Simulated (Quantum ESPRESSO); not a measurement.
# 2H-MoSe2, 1 layer, rectangular cell, stepped through strain along the first axis, part 2 of 7

Aim: how the results for 2H-MoSe2, 1 layer, rectangular cell change with strain along the first axis.

Quantum ESPRESSO 7.5; plane-wave DFT, PBE, GBRV ultrasoft pseudopotentials.

So far. Step 2 (Variable-cell relaxation of the reference):  The last row is no step: it is a fresh SCF in the final cell with a new plane-wave basis, +0 meV from the row before.

**3. Relaxing the ions, -4 %**

File m0.relax.in:

```
&control
  prefix = 'm0.relax'
  outdir = './out'
  pseudo_dir = './pseudo'
  nstep = 40
  forc_conv_thr = 0.0003
  calculation = 'relax'
  tstress = .true.
/
&system
  ibrav = 0
  nat = 6
  ntyp = 2
  ecutwfc = 50
  ecutrho = 250
  occupations = 'smearing'
  smearing = 'fd'
  degauss = 0.002
/
&electrons
  conv_thr = 1e-09
  mixing_beta = 0.4
  electron_maxstep = 120
  mixing_mode = 'plain'
/
&ions
/
ATOMIC_SPECIES
  Se  78.9710  se_pbe_v1.uspp.F.UPF
  Mo  95.9500  mo_pbe_v1.uspp.F.UPF
CELL_PARAMETERS angstrom
  3.18558740832000 0.00000000000000 0.00000000000000
  0.00000000000000 5.74748835500000 0.00000000000000
  0.00000000000000 0.00000000000000 18.53106367400000
ATOMIC_POSITIONS crystal
  Se  0.999999999900 0.333334077800 0.409929228600
  Se  0.500000000000 0.833334166800 0.409929240600
  Mo  0.000000000000 -0.000001680600 0.500000000000
  Mo  0.500000000000 0.499998525100 0.500000000000
  Se  0.999999999900 0.333334077800 0.590070771400
  Se  0.500000000000 0.833334166800 0.590070759400
K_POINTS automatic
  10 6 1 0 0 0
```

Launch:

```bash
$ OMP_NUM_THREADS=1 mpirun -n 4 pw.x -nk 4 -in m0.relax.in > m0.relax.out
```

What it wrote:

```text
[banner, memory and clock lines left out]
Program PWSCF v.7.5 starts
[citation notice left out]

[...]
Message from routine setup:
[...]
bravais-lattice index     =            0
     lattice parameter (alat)  =       6.0199  a.u.
     unit-cell volume          =    2289.6261 (a.u.)^3
     number of atoms/cell      =            6
     number of atomic types    =            2
     number of electrons       =        52.00
     number of Kohn-Sham states=           31
     kinetic-energy cutoff     =      50.0000  Ry
     charge density cutoff     =     250.0000  Ry
     scf convergence threshold =      1.0E-09
     mixing beta               =       0.4000
     number of iterations used =            8  plain     mixing
     energy convergence thresh.=      1.0E-04
     force convergence thresh. =      3.0E-04
     Exchange-correlation= SLA  PW   PBE  PBE
                           (   1   4   3   4   0   0   0)
     nstep                     =           40

[...]
PseudoPot. # 1 for Se read from file:
     ./pseudo/se_pbe_v1.uspp.F.UPF
     Pseudo is Ultrasoft + core correction, Zval =  6.0
     Generated by new atomic code, or converted to UPF format
     Using radial grid of  877 points,  6 beta functions with:
                l(1) =   0
                l(2) =   0
                l(3) =   1
                l(4) =   1
                l(5) =   2
                l(6) =   2
     Q(r) pseudized with  8 coefficients,  rinner =    1.300   1.300   1.300
                                                       1.300   1.300

     PseudoPot. # 2 for Mo read from file:
     ./pseudo/mo_pbe_v1.uspp.F.UPF
     Pseudo is Ultrasoft + core correction, Zval = 14.0
     Generated by new atomic code, or converted to UPF format
     Using radial grid of  889 points,  6 beta functions with:
                l(1) =   0
                l(2) =   0
                l(3) =   1
                l(4) =   1
                l(5) =   2
                l(6) =   2
     Q(r) pseudized with  6 coefficients,  rinner =    1.000   1.000   1.000
                                                       1.000   1.000

     atomic species   valence    mass     pseudopotential
     Se                6.00    78.97100     Se( 1.00)
     Mo               14.00    95.95000     Mo( 1.00)

      4 Sym. Ops. (no inversion) found

[...]
number of k points=    24  Fermi-Dirac smearing, width (Ry)=  0.0020
[...]
Dense  grid:   152805 G-vectors     FFT dimensions: (  32,  60, 180)

     Smooth grid:   109455 G-vectors     FFT dimensions: (  27,  50, 160)

     Initial potential from superposition of free atoms

     starting charge      51.9976, renormalised to      52.0000

     negative rho (up, down):  4.475E-03 0.000E+00
     Starting wfcs are   42 randomized atomic wfcs

     per-process dynamical memory:   136.8 Mb

     Self-consistent Calculation

     iteration #  1     ecut=    50.00 Ry     beta= 0.40
     Davidson diagonalization with overlap
     ethr =  1.00E-02,  avg # of iterations =  2.0

     Threshold (ethr) on eigenvalues was too large:
     Diagonalizing with lowered threshold

     Davidson diagonalization with overlap
     ethr =  8.99E-04,  avg # of iterations =  1.1

     negative rho (up, down):  4.631E-03 0.000E+00

     total energy              =    -453.19270506 Ry
     estimated scf accuracy    <       0.49939769 Ry

     iteration #  2     ecut=    50.00 Ry     beta= 0.40
[...]
negative rho (up, down):  4.476E-03 0.000E+00

[...]
total energy              =    -453.25151806 Ry
     estimated scf accuracy    <       1.11537353 Ry

     iteration #  3     ecut=    50.00 Ry     beta= 0.40
[...]
negative rho (up, down):  4.473E-03 0.000E+00

[...]
total energy              =    -453.37067994 Ry
     estimated scf accuracy    <       0.01719622 Ry

     iteration #  4     ecut=    50.00 Ry     beta= 0.40
[...]
negative rho (up, down):  4.534E-03 0.000E+00

[...]
total energy              =    -453.37230128 Ry
     estimated scf accuracy    <       0.04241708 Ry

     iteration #  5     ecut=    50.00 Ry     beta= 0.40
[...]
negative rho (up, down):  4.544E-03 0.000E+00

[...]
total energy              =    -453.38069418 Ry
     estimated scf accuracy    <       0.00628088 Ry

     iteration #  6     ecut=    50.00 Ry     beta= 0.40
[...]
negative rho (up, down):  4.548E-03 0.000E+00

[...]
total energy              =    -453.38013038 Ry
     estimated scf accuracy    <       0.00535042 Ry

[...]
iteration # 12     ecut=    50.00 Ry     beta= 0.40
[...]
negative rho (up, down):  4.567E-03 0.000E+00

[...]
total energy              =    -453.38065328 Ry
     estimated scf accuracy    <       0.00000003 Ry

     iteration # 13     ecut=    50.00 Ry     beta= 0.40
[...]
negative rho (up, down):  4.568E-03 0.000E+00

[...]
total energy              =    -453.38065332 Ry
     estimated scf accuracy    <          2.8E-09 Ry

     iteration # 14     ecut=    50.00 Ry     beta= 0.40
[...]
negative rho (up, down):  4.568E-03 0.000E+00

[...]
total energy              =    -453.38065332 Ry
     estimated scf accuracy    <          4.9E-09 Ry

     iteration # 15     ecut=    50.00 Ry     beta= 0.40
[...]
negative rho (up, down):  4.568E-03 0.000E+00

[...]
End of self-consistent calculation

          k = 0.0000 0.0000 0.0000 ( 13675 PWs)   bands (ev):

   -60.5292 -60.5043 -34.7950 -34.7177 -34.6592 -34.5188 -34.5096 -34.4525
   -14.1592 -13.1268 -12.3406 -12.1971  -5.6314  -5.3284  -4.6858  -3.7114
    -2.2442  -2.0818  -1.8311  -1.7640  -1.6152  -0.9045  -0.7287  -0.6101
    -0.1593   0.0008   2.3469   2.6688   3.0952   3.3644   3.4902

          k = 0.0000 0.0924 0.0000 ( 13645 PWs)   bands (ev):

   -60.5275 -60.5060 -34.7769 -34.7138 -34.6631 -34.5377 -34.5058 -34.4563
   -14.0634 -13.0757 -12.5040 -12.2746  -5.3906  -5.2108  -4.4897  -3.7123
    -2.3113  -2.1674  -2.0473  -1.7666  -1.5174  -0.8708  -0.7987  -0.7483
    -0.1863  -0.1120   2.3853   2.4906   2.8635   2.8995   3.5662

[...]
ewald contribution        =     627.88724455 Ry

     convergence has been achieved in  15 iterations

     negative rho (up, down):  4.568E-03 0.000E+00

     Forces acting on atoms (cartesian axes, Ry/au):

     atom    1 type  1   force =     0.00000000   -0.00559874   -0.01555185
     atom    2 type  1   force =     0.00000000   -0.00559852   -0.01555214
     atom    3 type  2   force =     0.00000000    0.01119835    0.00000000
     atom    4 type  2   force =     0.00000000    0.01119617    0.00000000
     atom    5 type  1   force =     0.00000000   -0.00559874    0.01555185
     atom    6 type  1   force =     0.00000000   -0.00559852    0.01555214

     Total force =     0.036655     Total SCF correction =     0.000037

     Computing stress (Cartesian axis) and pressure

     negative rho (up, down):  4.568E-03 0.000E+00
          total   stress  (Ry/bohr**3)                   (kbar)     P=       18.33
   0.00022737   0.00000000   0.00000000           33.45        0.00        0.00
   0.00000000   0.00006113   0.00000000            0.00        8.99        0.00
   0.00000000   0.00000000   0.00008528            0.00        0.00       12.55

     BFGS Geometry Optimization
     Energy error            =      1.3E-03 Ry
     Gradient error          =      1.6E-02 Ry/Bohr

     number of scf cycles    =   1
     number of bfgs steps    =   0

     energy             new  =    -453.3806533217 Ry

     new trust radius        =       0.0165291453 bohr
     new conv_thr            =       0.0000000010 Ry

ATOMIC_POSITIONS (crystal)
Se               0.9999999999        0.3328185963        0.4094851266
Se               0.5000000000        0.8328187052        0.4094851301
Mo               0.0000000000        0.0010293628        0.5000000000
Mo               0.5000000000        0.5010293678        0.5000000000
Se               0.9999999999        0.3328185963        0.5905148734
Se               0.5000000000        0.8328187052        0.5905148699

[...]
NEW-OLD atomic charge density approx. for the potential

     negative rho (up, down):  4.550E-03 0.000E+00

     per-process dynamical memory:   152.7 Mb

[...]
!    total energy              =    -453.38170682 Ry
[...]
Total force =     0.021232     Total SCF correction =     0.000044
[...]
number of bfgs steps    =   1
[...]
energy             new  =    -453.3817068218 Ry
[...]
new trust radius        =       0.0181820598 bohr
[...]
!    total energy              =    -453.38223613 Ry
[...]
Total force =     0.007288     Total SCF correction =     0.000007
[...]
number of bfgs steps    =   2
[...]
energy             new  =    -453.3822361257 Ry
[...]
new trust radius        =       0.0091504604 bohr
[...]
!    total energy              =    -453.38230847 Ry
[...]
Total force =     0.002481     Total SCF correction =     0.000005
[...]
number of bfgs steps    =   3
[...]
energy             new  =    -453.3823084662 Ry
[...]
new trust radius        =       0.0015043824 bohr
[...]
!    total energy              =    -453.38231366 Ry
[...]
Total force =     0.001233     Total SCF correction =     0.000005
[...]
number of bfgs steps    =   4
[...]
energy             new  =    -453.3823136615 Ry
[...]
new trust radius        =       0.0012316548 bohr
[...]
Self-consistent Calculation

     iteration #  1     ecut=    50.00 Ry     beta= 0.40
     Davidson diagonalization with overlap
     ethr =  1.00E-06,  avg # of iterations =  2.0

     Threshold (ethr) on eigenvalues was too large:
     Diagonalizing with lowered threshold

     Davidson diagonalization with overlap
     ethr =  1.59E-09,  avg # of iterations =  5.1

     negative rho (up, down):  4.559E-03 0.000E+00

     total energy              =    -453.38231509 Ry
     estimated scf accuracy    <       0.00000014 Ry

[...]
iteration #  8     ecut=    50.00 Ry     beta= 0.40
[...]
negative rho (up, down):  4.559E-03 0.000E+00

[...]
End of self-consistent calculation

          k = 0.0000 0.0000 0.0000 ( 13675 PWs)   bands (ev):

   -60.5238 -60.4992 -34.7767 -34.7047 -34.6477 -34.5044 -34.4900 -34.4335
   -14.0820 -13.1139 -12.2590 -12.1588  -5.5714  -5.2574  -4.6370  -3.6161
    -2.1075  -1.9348  -1.8899  -1.8011  -1.4958  -0.8631  -0.6187  -0.5665
    -0.2061   0.0916   2.3680   2.6688   3.1675   3.2851   3.4234

          k = 0.0000 0.0924 0.0000 ( 13645 PWs)   bands (ev):

   -60.5222 -60.5009 -34.7588 -34.7009 -34.6515 -34.5230 -34.4862 -34.4373
   -13.9865 -13.0615 -12.4239 -12.2386  -5.3200  -5.1380  -4.4402  -3.6233
    -2.1680  -2.0600  -2.0301  -1.8222  -1.3984  -0.7791  -0.7547  -0.7129
    -0.2296  -0.0159   2.3999   2.4806   2.8258   2.9177   3.5487

[...]
the Fermi energy is     1.0350 ev

!    total energy              =    -453.38231513 Ry
     estimated scf accuracy    <          1.9E-12 Ry
     smearing contrib. (-TS)   =      -0.00000000 Ry
     internal energy E=F+TS    =    -453.38231513 Ry

     The total energy is F=E-TS. E is the sum of the following terms:
     one-electron contribution =   -1842.40840512 Ry
     hartree contribution      =     924.75286976 Ry
     xc contribution           =    -157.71938700 Ry
     ewald contribution        =     621.99260722 Ry

     convergence has been achieved in   8 iterations

     negative rho (up, down):  4.559E-03 0.000E+00

     Forces acting on atoms (cartesian axes, Ry/au):

     atom    1 type  1   force =     0.00000000    0.00003135    0.00003646
     atom    2 type  1   force =     0.00000000    0.00003134    0.00003635
     atom    3 type  2   force =     0.00000000   -0.00006235    0.00000000
     atom    4 type  2   force =     0.00000000   -0.00006302    0.00000000
     atom    5 type  1   force =     0.00000000    0.00003135   -0.00003646
     atom    6 type  1   force =     0.00000000    0.00003134   -0.00003635

     Total force =     0.000131     Total SCF correction =     0.000003

     Computing stress (Cartesian axis) and pressure

     negative rho (up, down):  4.559E-03 0.000E+00
          total   stress  (Ry/bohr**3)                   (kbar)     P=       11.03
   0.00019060   0.00000000   0.00000000           28.04        0.00        0.00
   0.00000000   0.00003522   0.00000000            0.00        5.18        0.00
   0.00000000   0.00000000  -0.00000078            0.00        0.00       -0.11

     Energy error            =      1.5E-06 Ry
     Gradient error          =      6.3E-05 Ry/Bohr

     bfgs converged in   6 scf cycles and   5 bfgs steps
     (criteria: energy <  1.0E-04 Ry, force <  3.0E-04 Ry/Bohr)

     End of BFGS Geometry Optimization

     Final energy             =    -453.3823151289 Ry

     File ./out/m0.relax.bfgs deleted, as requested
Begin final coordinates

ATOMIC_POSITIONS (crystal)
Se               0.9999999999        0.3324688243        0.4086676570
Se               0.5000000000        0.8324688229        0.4086676476
Mo               0.0000000000        0.0017289788        0.5000000000
Mo               0.5000000000        0.5017290605        0.5000000000
Se               0.9999999999        0.3324688243        0.5913323430
Se               0.5000000000        0.8324688229        0.5913323524
End final coordinates

[...]
```

It took 7.4 min on 4 MPI ranks of Arm Neoverse V1, shared host; peak memory 1.2 GiB.

Relaxation path:

```
step  energy less that of the first step (eV)  largest force (eV/Å)
   1                                   0.0000                0.4250
   2                                  -0.0143                0.2598
   3                                  -0.0215                0.0935
   4                                  -0.0225                0.0331
   5                                  -0.0226                0.0181
   6                                  -0.0226                0.0016
```

The atoms that moved most (Å):

```
atom     dx      dy      dz  length
 Se2  0.000  -0.005  -0.023   0.024
 Se6  0.000  -0.005   0.023   0.024
 Se5  0.000  -0.005   0.023   0.024
 Se1  0.000  -0.005  -0.023   0.024
 Mo3  0.000   0.010   0.000   0.010
 Mo4  0.000   0.010   0.000   0.010
```

The relaxed structure:

```cif
data_structure
_symmetry_space_group_name_H-M 'P 1'
_symmetry_Int_Tables_number 1
_cell_length_a 3.1856
_cell_length_b 5.7475
_cell_length_c 18.5311
_cell_angle_alpha 90.000
_cell_angle_beta 90.000
_cell_angle_gamma 90.000
_cell_volume 339.29
loop_
_atom_site_label
_atom_site_type_symbol
_atom_site_fract_x
_atom_site_fract_y
_atom_site_fract_z
_atom_site_occupancy
Se1 Se 0.00000 0.33247 0.40867 1
Se2 Se 0.50000 0.83247 0.40867 1
Mo3 Mo 0.00000 0.00173 0.50000 1
Mo4 Mo 0.50000 0.50173 0.50000 1
Se5 Se 0.00000 0.33247 0.59133 1
Se6 Se 0.50000 0.83247 0.59133 1
```

The relaxation lowers the energy by 4 meV an atom.

Numbers from this step:

- free energy: -6168.5806 eV
- Fermi energy: 1.035 eV

(Part 2 of 7 ends here.)

[Logs are printed without paths, hosts, clocks, repeated set-up lines and the standing remarks that a program may print on its own settings, such as how far it seeks lower states.]

[Hosts, paths, dates, database ids (printed as entryN), source tags and the programs' standing remarks are cut or masked in the printed files.]

[Maps of the electrostatic potential energy from the unnamed code leave out the sawtooth potential of an applied field or a dipole correction, so their vacuum need not be flat; planar profiles and work functions include it.]
